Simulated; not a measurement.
Computed results, one entry a study.

1T-ZrS2 bilayer (AA) in a perpendicular field. The cell holds 6 atoms: 4 S and 2 Zr. Its edges and angles: a = 3.641 Å, b = 3.641 Å, c = 26.669 Å, α = 90.0°, β = 90.0°, γ = 120.0°. Regions: layer 1: 1T-ZrS2, 3 atoms (2 S and 1 Zr); layer 2: 1T-ZrS2, 3 atoms (2 S and 1 Zr). Vacuum lies along c. The calculation used plane-wave DFT, PBE-D3(BJ), built-in PAW (and 1 further level or step), with cutoff 420 eV, 18×18×1 k-mesh, smearing width 0.02585 eV, 2 layers, stack 1T-ZrS2 bilayer (AA), PAW set soft 2 in one of its runs. The gap without field is 1.01 eV and the ionisation energy, upper face is 6.38 eV. The electron affinity, upper face is 5.37 eV and the equivalent conductor thickness, atoms held is 9.57 Å. It took 12 runs, 4.1 min in all on 4 threads of Arm Neoverse V1, shared host (the runs of this entry). The induced dipole equals that of a perfect conductor 9.57 Å thick, while the outer atoms lie 8.67 Å apart; an out-of-plane ε follows only once a thickness t is chosen, by 1 − 1/ε = 9.57 Å / t. The gap goes from 1.01 eV to 0.73 eV at -0.4 V/Å. The program's warnings: xc potential rough in thin density. Semilocal functionals give gaps that are too small, and excitons are not included. Spin-orbit coupling is left out.

[Hosts, paths, dates, database ids (printed as entryN), source tags and the programs' standing remarks are cut or masked in the printed files.]

[Maps of the electrostatic potential energy from the program leave out the sawtooth potential of an applied field or a dipole correction, so their vacuum need not be flat; planar profiles and work functions include it.]
